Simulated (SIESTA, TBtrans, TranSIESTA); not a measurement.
# Transport through 11 atomic layers of AlAs(001), As-terminated, between Pt(100) leads (relaxed at zero bias, lead layers held), part 2 of 4

Which level of theory is enough for the transmission of 11 atomic layers of AlAs(001), As-terminated, between Pt(100) leads (relaxed at zero bias, lead layers held)? The current runs along the third cell vector; the first and last atoms are layers of the leads.

SIESTA 5.4.2, TranSIESTA 5.4.2 and TBtrans 5.4.2; PBE, numerical atomic orbitals (DZP), PseudoDojo norm-conserving files converted to PSML; other levels are named step by step (the session's first sound run).

So far. Step 2 (Relaxation with the leads held): The path lists 6 of the run's 7 geometries; the energy of the last one is missing from the table. From the first geometry to the last the energy changes by -0.251 eV. Step 3 (The electrode): SIESTA lists orbital radii in bohr. The longest on the lead's atoms, 6.39 bohr, is 3.38 Å, so two such orbitals overlap up to 6.77 Å; the nearest atoms of layers two apart are 10.12 Å apart.

## 4. Self-consistent junction, 0 V

This step: PBE, numerical atomic orbitals (DZP), PseudoDojo norm-conserving files converted to PSML; open system by non-equilibrium Green functions (TranSIESTA 5.4.2).

System of this step: 11 atomic layers of AlAs(001), As-terminated, between Pt(100) leads as built, then relaxed. The cell holds 37 atoms: 26 Pt, 6 As and 5 Al. Its edges and angles: a = 3.970 Å, b = 3.970 Å, c = 41.856 Å, α = 90.0°, β = 90.0°, γ = 90.0°. Regions: left electrode layer, 8 atoms (8 Pt); scattering region, 21 atoms (10 Pt, 6 As and 5 Al); right electrode layer, 8 atoms (8 Pt). The structure's axis is c.

The scattering region is made self-consistent with the leads attached; the density comes from a contour in the complex plane, and the charge is free to flow in or out.

File DEV.fdf:

```
SystemLabel DEV
NumberOfAtoms 37
NumberOfSpecies 3
%block ChemicalSpeciesLabel
  1 78 Pt
  2 33 As
  3 13 Al
%endblock ChemicalSpeciesLabel
LatticeConstant 1.0 Ang
%block LatticeVectors
  3.970000 0.000000 0.000000
  0.000000 3.970000 0.000000
  0.000000 0.000000 41.855646
%endblock LatticeVectors
AtomicCoordinatesFormat Ang
%block AtomicCoordinatesAndAtomicSpecies
  0.000000 0.000000 0.992500 1
  1.985000 1.985000 0.992500 1
  1.985000 0.000000 2.977500 1
  0.000000 1.985000 2.977500 1
  0.000000 0.000000 4.962500 1
  1.985000 1.985000 4.962500 1
  1.985000 0.000000 6.947500 1
  0.000000 1.985000 6.947500 1
  0.000000 0.000000 8.964541 1
  1.985000 1.985000 8.893140 1
  1.985000 -0.000000 10.851988 1
  -0.000000 1.985000 11.038857 1
  -0.000000 0.000000 12.615401 2
  1.985000 -0.000000 14.092493 3
  1.985000 1.985000 15.546251 2
  0.000000 1.985000 17.014384 3
  -0.000000 -0.000000 18.475310 2
  1.985000 0.000000 19.935282 3
  1.985000 1.985000 21.395339 2
  -0.000000 1.985000 22.856265 3
  -0.000000 -0.000000 24.324502 2
  1.985000 0.000000 25.778440 3
  1.985000 1.985000 27.256482 2
  1.985000 -0.000000 29.023199 1
  -0.000000 1.985000 28.832977 1
  -0.000000 0.000000 30.982430 1
  1.985000 1.985000 30.910083 1
  1.985000 0.000000 32.914913 1
  -0.000000 1.985000 32.945488 1
  0.000000 0.000000 34.908146 1
  1.985000 1.985000 34.908146 1
  1.985000 0.000000 36.893146 1
  0.000000 1.985000 36.893146 1
  0.000000 0.000000 38.878146 1
  1.985000 1.985000 38.878146 1
  1.985000 0.000000 40.863146 1
  0.000000 1.985000 40.863146 1
%endblock AtomicCoordinatesAndAtomicSpecies
XC.Functional GGA
XC.Authors PBE
PAO.BasisSize DZP
PAO.EnergyShift 0.01 Ry
PAO.SplitNorm 0.15
Mesh.Cutoff 300 Ry
ElectronicTemperature 300 K
Spin non-polarized
MaxSCFIterations 200
SCF.MustConverge true
SCF.DM.Tolerance 0.002
SCF.H.Tolerance 0.03 eV
TS.SCF.DM.Tolerance 0.0001
TS.SCF.H.Tolerance 2.205e-04 Ry
SCF.Mixer.Method Pulay
SCF.Mixer.Weight 0.05
SCF.Mixer.History 10
WriteMullikenPop 1
%block kgrid.MonkhorstPack
  8 0 0 0.0
  0 8 0 0.0
  0 0 2 0.0
%endblock kgrid.MonkhorstPack
%block TS.Elecs
  Left
  Right
%endblock TS.Elecs
%block TS.Elec.Left
  HS ELEC.TSHS
  DM-init bulk
  chemical-potential Left
  semi-inf-direction -A3
  electrode-position 1
  bulk true
  Eta 0.0001 eV
  Out-of-core false
  tbt.Out-of-core false
%endblock TS.Elec.Left
%block TS.Elec.Right
  HS ELEC.TSHS
  DM-init bulk
  chemical-potential Right
  semi-inf-direction +A3
  electrode-position end -1
  bulk true
  Eta 0.0001 eV
  Out-of-core false
  tbt.Out-of-core false
%endblock TS.Elec.Right
%block TS.ChemPots
  Left
  Right
%endblock TS.ChemPots
%block TS.ChemPot.Left
  mu V/2
  contour.eq
    begin
      C-Left
      T-Left
    end
%endblock TS.ChemPot.Left
%block TS.Contour.C-Left
  part circle
  from -120.0 eV + V/2 to -10 kT + V/2
  points 40
  method g-legendre
%endblock TS.Contour.C-Left
%block TS.Contour.T-Left
  part tail
  from prev to inf
  points 10
  method g-fermi
%endblock TS.Contour.T-Left
%block TS.ChemPot.Right
  mu -V/2
  contour.eq
    begin
      C-Right
      T-Right
    end
%endblock TS.ChemPot.Right
%block TS.Contour.C-Right
  part circle
  from -120.0 eV - V/2 to -10 kT - V/2
  points 40
  method g-legendre
%endblock TS.Contour.C-Right
%block TS.Contour.T-Right
  part tail
  from prev to inf
  points 10
  method g-fermi
%endblock TS.Contour.T-Right
TS.Elecs.Neglect.Principal true
TS.Contours.Eq.Pole 2.5 eV
%block TS.Contours.nEq
  neq
%endblock TS.Contours.nEq
%block TS.Contour.nEq.neq
  part line
  from -|V|/2 - 5 kT to |V|/2 + 5 kT
  delta 0.02 eV
  method mid-rule
%endblock TS.Contour.nEq.neq
Diag.ParallelOverK true
SaveElectrostaticPotential true
DM.UseSaveDM true
SolutionMethod transiesta
TS.Voltage 0 eV
TS.SCF.dQ.Converge false
TS.Contours.nEq.Eta 0.005 eV
```

Run with:

```
$ OMP_NUM_THREADS=1 mpirun -n 4 siesta DEV.fdf > dzp.scf0.out
```

The program printed:

```text
[set-up: chosen lines alone; mixer, timer, moment and ruler lines and repeats of a warning are left out throughout]
                           *  WELCOME TO SIESTA  *
reinit: Reading from file DEV.fdf
reinit: System Label: DEV
Semicore shell(s) with  8 electrons included in the valence for Pt
Semicore shell(s) with 10 electrons included in the valence for As
# WARNING: This information might be incomplete!
siesta: System type = bulk
initatomlists: Number of atoms, orbitals, and projectors:     37   667  1030
redata: Spin configuration                          = none
redata: Mesh Cutoff                                 =   300.0000 Ry
redata: Max. number of SCF Iter                     =      200
Total number of electrons:   573.000000
siesta: k-grid: Number of k-points = 77
Electrode: Left has very few k-points in the semi-infinite direction, at least 20 is recommended.
ts: Voltage                                         =    0.0000 Volts
ts: Electronic temperature                          =  300.000000 K
ts: Solution method                                 =    BTD
ts:           >> Electrodes <<
ts: >> Left
ts:   Semi-infinite direction for electrode         = negative wrt. E3
ts:   Chemical shift                                =    0.000000 eV
ts:   Electronic temperature                        =  300.000000 K
ts:   Bulk H, S in electrode region                 =    T
ts: >> Right
ts:   Semi-infinite direction for electrode         = positive wrt. E3
ts:   Chemical shift                                =    0.000000 eV
ts:   Electronic temperature                        =  300.000000 K
ts:   Bulk H, S in electrode region                 =    T
ts:            >> Residual contour <<
ts:    Number of poles                              =   16
ts:          >> Equilibrium contour <<
 Left principal cell is perfect!
 Right principal cell is perfect!
Attempting to read DM, EDM from TSDE file... Failed...
Attempting to read DM from file... Failed...
transiesta: Initialization run using siesta
InitMesh: MESH = 48 x 48 x 450 = 1036800
InitMesh: Mesh cutoff (required, used) =   300.000   319.462 Ry
[...]
iscf     Eharris(eV)        E_KS(eV)     FreeEng(eV)     dDmax    Ef(eV) dHmax(eV)
   scf:    1   -90511.594517  -103504.614653  -103504.703461  1.003515 -0.005447**********
   scf:    2   423825.593825    48953.984831    48953.961861 39.728832 19.334467**********
   scf:    3  -148694.612648   -95277.154774   -95277.188386 39.825466  0.423902**********
   scf:    4  -112784.675851  -109555.909233  -109555.996693  0.601895  0.215917265.187139
   scf:    5  -109835.261451  -109725.823274  -109725.912362  0.092986  0.096657192.154092
   scf:    6  -105034.810334  -108638.488092  -108638.558118  0.478200 -0.964959409.987802
   scf:    7  -109482.316788  -109086.080524  -109086.159841  0.086324 -0.850294331.187574
   scf:    8  -108331.728623  -108724.630586  -108724.704223  0.086448 -0.940515399.125642
   scf:    9  -108119.035849  -108435.117426  -108435.192543  0.080458 -1.080450460.872817
   scf:   10  -110357.280774  -109592.783117  -109592.865185  0.271629 -0.937690220.528056
   scf:   11  -107030.950647  -109319.873145  -109319.961979  0.640691 -1.157202289.321500
   scf:   12  -110009.425207  -109719.289255  -109719.390185  0.131071 -1.451827179.406479
   scf:   13  -109087.336380  -109824.404723  -109824.515439  0.296636 -2.324892149.274758
   scf:   14  -110012.428132  -109983.781072  -109983.885589  0.154656 -1.716036 16.551062
   scf:   15  -109764.082124  -109902.485465  -109902.591899  0.105204 -1.948950 97.136394
   scf:   16  -109999.788801  -109960.323623  -109960.436999  0.149791 -2.649800 63.220111
   scf:   17  -109996.084356  -109992.185686  -109992.298795  0.072851 -2.489863  4.645219
   scf:   18  -109958.114813  -109980.600582  -109980.715850  0.035285 -2.621401 37.836642
   scf:   19  -109993.301645  -109993.212698  -109993.328641  0.056034 -2.670388  2.784997
   scf:   20  -109993.036841  -109993.207174  -109993.323962  0.016298 -2.737502  4.669980
   scf:   21  -109993.403149  -109993.393121  -109993.509965  0.011260 -2.726995  1.185646
   scf:   22  -109993.352214  -109993.382458  -109993.499825  0.008176 -2.763379  1.342796
   scf:   23  -109993.377627  -109993.402258  -109993.519348  0.009358 -2.725485  1.375023
   scf:   24  -109993.365457  -109993.404417  -109993.521482  0.003682 -2.708601  1.635745
[... further lines left out ...]
ts-q:   283.714   142.615     1.298   142.615     1.370 -0.327E-02
ts-scf:   16  -129622.956100  -129623.126650  -129623.126650  0.009873 -2.751041  0.154812
ts-q:   283.718   142.615     1.297   142.615     1.373  0.345E-02
ts-scf:   17  -129623.267964  -129623.197978  -129623.197978  0.001975 -2.751041  0.181214
ts-q:   283.715   142.615     1.299   142.615     1.372  0.115E-02
ts-scf:   18  -129623.299711  -129623.249177  -129623.249177  0.002171 -2.751041  0.025737
ts-q:   283.717   142.615     1.300   142.615     1.373  0.416E-02
ts-scf:   19  -129623.287068  -129623.268095  -129623.268095  0.000977 -2.751041  0.079784
ts-q:   283.716   142.615     1.301   142.615     1.372  0.414E-02
ts-scf:   20  -129623.290284  -129623.279216  -129623.279216  0.001975 -2.751041  0.026377
ts-q:   283.715   142.615     1.301   142.615     1.371  0.296E-02
ts-scf:   21  -129623.257119  -129623.268217  -129623.268217  0.000427 -2.751041  0.017858
ts-q:   283.715   142.615     1.301   142.615     1.371  0.240E-02
ts-scf:   22  -129623.279754  -129623.274005  -129623.274005  0.000337 -2.751041  0.027508
ts-q:   283.715   142.615     1.301   142.615     1.372  0.292E-02
ts-scf:   23  -129623.282587  -129623.278282  -129623.278282  0.000301 -2.751041  0.016677
ts-q:   283.715   142.615     1.301   142.615     1.372  0.283E-02
ts-scf:   24  -129623.277503  -129623.277896  -129623.277896  0.000162 -2.751041  0.009022
ts-q:   283.715   142.615     1.301   142.615     1.372  0.283E-02
ts-scf:   25  -129623.261243  -129623.269569  -129623.269569  0.000082 -2.751041  0.009361
ts-q:   283.715   142.615     1.301   142.615     1.372  0.276E-02
ts-scf:   26  -129623.254236  -129623.261906  -129623.261906  0.000119 -2.751041  0.001752
ts-q:   283.715   142.615     1.301   142.615     1.372  0.281E-02
ts-scf:   27  -129623.266842  -129623.264372  -129623.264372  0.000040 -2.751041  0.001909
SCF Convergence by DM+H criterion
max |DM_out - DM_in|         :     0.0000402962
max |H_out - H_in|      (eV) :     0.0019089832
     Q(TS) - Q(dev)          :     0.0028144506
SCF cycle converged after 27 iterations
[...]
siesta: E_KS(eV) =          -109993.0023
[...]
Max    2.067900    constrained
[...]
Max    2.067900    constrained
[...]
transiesta: Charge distribution, target =    573.00000
Total charge                  [Q]  :    573.00281
Device                        [D]  :    283.71534
Left                          [E1] :   142.61487
Left                 / device [C1] :     1.30076
Right                         [E2] :   142.61487
Right                / device [C2] :     1.37184
Other                         [O]  :      1.38513
Excess charge                [dQ]  :  2.81445E-03
[...]
siesta: Final energy (eV):
siesta:  Band Struct. =  -18189.631755
siesta:       Kinetic =   38917.941630
siesta:       Hartree =  295464.657308
siesta:         Edftu =       0.000000
siesta:       Eso     =       0.000000
siesta:    Ext. field =       0.000000
siesta:         Exch. =  -19596.146646
siesta:         Corr. =   -1237.638343
siesta:     Bulk bias =       0.000000
siesta:   Exch.-corr. =  -20833.784989
siesta:  Ion-electron = -633219.585579
siesta:       Ion-ion =  209677.769361
siesta:       Ekinion =       0.000000
siesta: D3 dispersion =       0.000000
siesta:         Total = -109993.002270
ts:         E-dN  =       0.000000
ts:     Band Stru =   -8653.980880
ts:       Kinetic =   22734.671226
ts:      Ion-elec = -636666.577278
ts:         Total = -129623.264372
siesta:         Fermi =      -2.751041
[...]
WARNING: BASIS_ENTHALPY and BASIS_HARRIS_ENTHALPY files are deprecated. They will be removed in future releases.
[...]
Job completed
Job completed
```

Elapsed: 46 min, on 4 MPI ranks of Arm Neoverse V2, shared host; peak memory 1.6 GiB.

This step gave:

| Quantity | Value |
| --- | --- |
| orbitals | 667 |
| excess charge of the open region | 0.00281 e |

The open region is not held to a fixed charge; it ends 0.0028 electron over neutrality, which is small.

## 5. Transmission at zero bias

This step: PBE, numerical atomic orbitals (DZP), PseudoDojo norm-conserving files converted to PSML; open system by non-equilibrium Green functions (TBtrans 5.4.2).

T(E) comes from the Green function of the saved Hamiltonian with both leads attached, energy by energy.

File TBT.fdf:

```
TS.Voltage 0 eV
%block TBT.k
  14 0 0 0.0
  0 14 0 0.0
  0 0 1 0.0
%endblock TBT.k
%block TBT.Contour.line
  from -0.62 eV to 0.62 eV
  delta 0.04 eV
  method mid-rule
%endblock TBT.Contour.line
TBT.T.Bulk true
TBT.DOS.Gf true
TBT.T.Eig 0
TBT.Elecs.Eta 0.0001 eV
%include DEV.fdf
```

Run with:

```
$ OMP_NUM_THREADS=1 mpirun -n 4 tbtrans TBT.fdf > dzp.tbt0.out
```

The program printed:

```text
[set-up: chosen lines alone; mixer, timer, moment and ruler lines and repeats of a warning are left out throughout]
                           *  WELCOME TO TBtrans  *
reinit: Reading from file TBT.fdf
reinit: System Label: DEV
tbt: Number of transport k-points = 100
tbt: Electronic temperature (reference)             =  300.0000 K
tbt: No applied bias
tbt:           >> Electrodes <<
tbt: >> Left
tbt:   Chemical shift                               =    0.000000 eV
tbt:   Electronic temperature                       =  300.000000 K
tbt:   Electrode self-energy imaginary Eta          =  0.1000E-03 eV
tbt: >> Right
tbt:   Chemical shift                               =    0.000000 eV
tbt:   Electronic temperature                       =  300.000000 K
tbt:   Electrode self-energy imaginary Eta          =  0.1000E-03 eV
ts:              >> TBtrans contour <<
 Left principal cell is perfect!
 Right principal cell is perfect!
Region (21): [A]-device
  [ 9 -- 29 ]
  [ 1 -- 8 ]
  [ 9 -- 14 ]
  [ 30 -- 37 ]
  [ 23 -- 29 ]
Region (4): [TRI] device region
tbt: [memory] sum of electrode and sparse: 14.833 MB
tbt: Estimated file size of DEV.TBT.nc: 7.933 MB
[...]
Currents (ensure entire Fermi function window):
Left -> Right, V [V] / I [A]:  0.00000     V /  0.00000     A
Left -> Right, V [V] / P [W]:  0.00000     V /  0.00000     W
```

It took 4.5 min on 4 MPI ranks; peak memory 0.24 GiB.

This step gave:

| Item | Value |
| --- | --- |
| transmission at the Fermi level | 0.02044 |
| open channels of the lead | 4.118 |
| conductance | 0.01036 G₀ |
| conductance per area | 5.09e12 S/m² |

One spin. The transmission by energy, zero at the Fermi level:

```csv
energy (eV),transmission
-0.600,0.00453
-0.560,0.00408
-0.520,0.00412
-0.480,0.00432
-0.440,0.00467
-0.400,0.00497
-0.360,0.00499
-0.320,0.00560
-0.280,0.00744
-0.240,0.00770
-0.200,0.00621
-0.160,0.00593
-0.120,0.00733
-0.080,0.00578
-0.040,0.00579
0.000,0.0204
0.040,0.00633
0.080,0.00712
0.120,0.00716
0.160,0.0254
0.200,0.0106
0.240,0.0144
0.280,0.0131
0.320,0.0129
0.360,0.0109
0.400,0.0104
0.440,0.0103
0.480,0.0104
0.520,0.0105
0.560,0.0112
0.600,0.0125
```

At the mean Fermi level; k in fractions of b1, b2. Transmission by k, the first 40 of 100 rows:

| k1 | k2 | weight | t |
| --- | --- | --- | --- |
| -0.4286 | 0 | 0.0102 | 0.01304 |
| -0.3571 | 0 | 0.0102 | 0.01375 |
| -0.2857 | 0 | 0.0102 | 0.017 |
| -0.2143 | 0 | 0.0102 | 0.008056 |
| -0.1429 | 0 | 0.0102 | 0.0161 |
| -0.07143 | 0 | 0.0102 | 0.03689 |
| 0 | 0 | 0.005102 | 0.03902 |
| 0.5 | 0 | 0.005102 | 0.01436 |
| -0.4286 | 0.07143 | 0.0102 | 0.01065 |
| -0.3571 | 0.07143 | 0.0102 | 0.007104 |
| -0.2857 | 0.07143 | 0.0102 | 0.007637 |
| -0.2143 | 0.07143 | 0.0102 | 0.01127 |
| -0.1429 | 0.07143 | 0.0102 | 0.3741 |
| -0.07143 | 0.07143 | 0.0102 | 0.003022 |
| 0 | 0.07143 | 0.0102 | 0.03456 |
| 0.07143 | 0.07143 | 0.0102 | 0.003022 |
| 0.1429 | 0.07143 | 0.0102 | 0.3741 |
| 0.2143 | 0.07143 | 0.0102 | 0.01127 |
| 0.2857 | 0.07143 | 0.0102 | 0.007637 |
| 0.3571 | 0.07143 | 0.0102 | 0.007104 |
| 0.4286 | 0.07143 | 0.0102 | 0.01065 |
| 0.5 | 0.07143 | 0.0102 | 0.01618 |
| -0.4286 | 0.1429 | 0.0102 | 8.87e-4 |
| -0.3571 | 0.1429 | 0.0102 | 5.06e-4 |
| -0.2857 | 0.1429 | 0.0102 | 0.001257 |
| -0.2143 | 0.1429 | 0.0102 | 0.002456 |
| -0.1429 | 0.1429 | 0.0102 | 0.002485 |
| -0.07143 | 0.1429 | 0.0102 | 0.3688 |
| 0 | 0.1429 | 0.0102 | 0.01554 |
| 0.07143 | 0.1429 | 0.0102 | 0.3688 |
| 0.1429 | 0.1429 | 0.0102 | 0.002485 |
| 0.2143 | 0.1429 | 0.0102 | 0.002456 |
| 0.2857 | 0.1429 | 0.0102 | 0.001257 |
| 0.3571 | 0.1429 | 0.0102 | 5.06e-4 |
| 0.4286 | 0.1429 | 0.0102 | 8.87e-4 |
| 0.5 | 0.1429 | 0.0102 | 0.001795 |
| -0.4286 | 0.2143 | 0.0102 | 7.03e-4 |
| -0.3571 | 0.2143 | 0.0102 | 2.17e-4 |
| -0.2857 | 0.2143 | 0.0102 | 0.001415 |
| -0.2143 | 0.2143 | 0.0102 | 0.002176 |

Mulliken DOS an atom, one spin over height of the atomic layer and energy from the Fermi level.

Ten even steps from '0' (0.01 states/eV) to '9' (1.97 states/eV), each cell a mean:
```
1100000000000100
1100000000000100
1100000000000110
1100000000000110
1100000000000111
2200000000000222
2200000000000222
2200000000000223
3200000000000234
4200000000000245
4200000000000245
4200000000000245
7300000000000246
9400000000000356
5300000000000356
5300000000000345
4300000000000344
4200000000000244
4200000000000233
4200000000000233
4200000000000243
4200000000000233
```
Columns: height of the atomic layer (Å) from 8.93 to 32.9 (not evenly spaced); rows upwards: energy from the Fermi level (eV) from -0.6 to 0.6.

One spin. Table of open channels of the lead by energy, zero at the Fermi level:

energy (eV), open channels of the lead and a bar from the least value:
```
   -0.600       4.26 #######################
   -0.560       4.46 #########################
   -0.480       4.26 #######################
   -0.440       4.26 #######################
   -0.360       4.38 ########################
   -0.320       4.53 ##########################
   -0.240       4.79 ############################
   -0.200       5.02 ##############################
   -0.160       4.99 ##############################
   -0.080       4.75 ############################
   -0.040       4.44 #########################
    0.000       4.12 ######################
    0.040       3.74 ###################
    0.080       3.53 #################
    0.160       2.80 ###########
    0.200       2.47 ########
    0.240       2.45 ########
    0.320       2.37 #######
    0.360       1.88 ###
    0.440       1.87 ###
    0.480       1.58 
    0.560       1.58 
    0.600       1.62
```

One spin; device region. Table of density of states, device by energy, zero at the Fermi level; read off at these points:

| energy (eV) | density of states, device (states/eV) |
| --- | --- |
| -0.600 | 7.45 |
| -0.560 | 8.00 |
| -0.480 | 7.37 |
| -0.440 | 7.45 |
| -0.360 | 8.12 |
| -0.320 | 9.18 |
| -0.240 | 9.87 |
| -0.200 | 10.5 |
| -0.160 | 10.2 |
| -0.120 | 14.9 |
| -0.080 | 9.08 |
| -0.040 | 8.71 |
| 0.000 | 8.88 |
| 0.040 | 7.75 |
| 0.080 | 8.25 |
| 0.160 | 7.09 |
| 0.200 | 5.92 |
| 0.240 | 6.06 |
| 0.320 | 5.52 |
| 0.360 | 3.73 |
| 0.440 | 2.90 |
| 0.480 | 2.95 |
| 0.560 | 2.86 |
| 0.600 | 2.58 |

The conductance is 0.0104 G0. That is a thermal mean; T at the Fermi level itself gives 0.0204 G0, and T(E) is not smooth near it. One point of the energy grid, at -0.00 eV, carries about 65 % of the thermally weighted sum, so the grid doesn't resolve T(E) there and the value is uncertain. By hand: With G0 = 2e²/h = 77.48 µS, G = 0.0104 × 77.48 µS = 0.803 µS, a resistance of 1.25 MΩ a cell. Per area that is a resistance of 0.196 Ω µm². The largest transmission lies at k = (-0.14, 0.07), 0.37.

(Continued in part 3 of 4.)

[Logs are printed without paths, hosts, clocks, repeated set-up lines and the standing remarks that a program may print on its own settings, such as how far it seeks lower states.]

[Hosts, paths, dates, database ids (printed as entryN), source tags and the programs' standing remarks are cut or masked in the printed files.]

[The hand estimate by Mott's formula is printed only where it lies within 25 % of the full integral.]
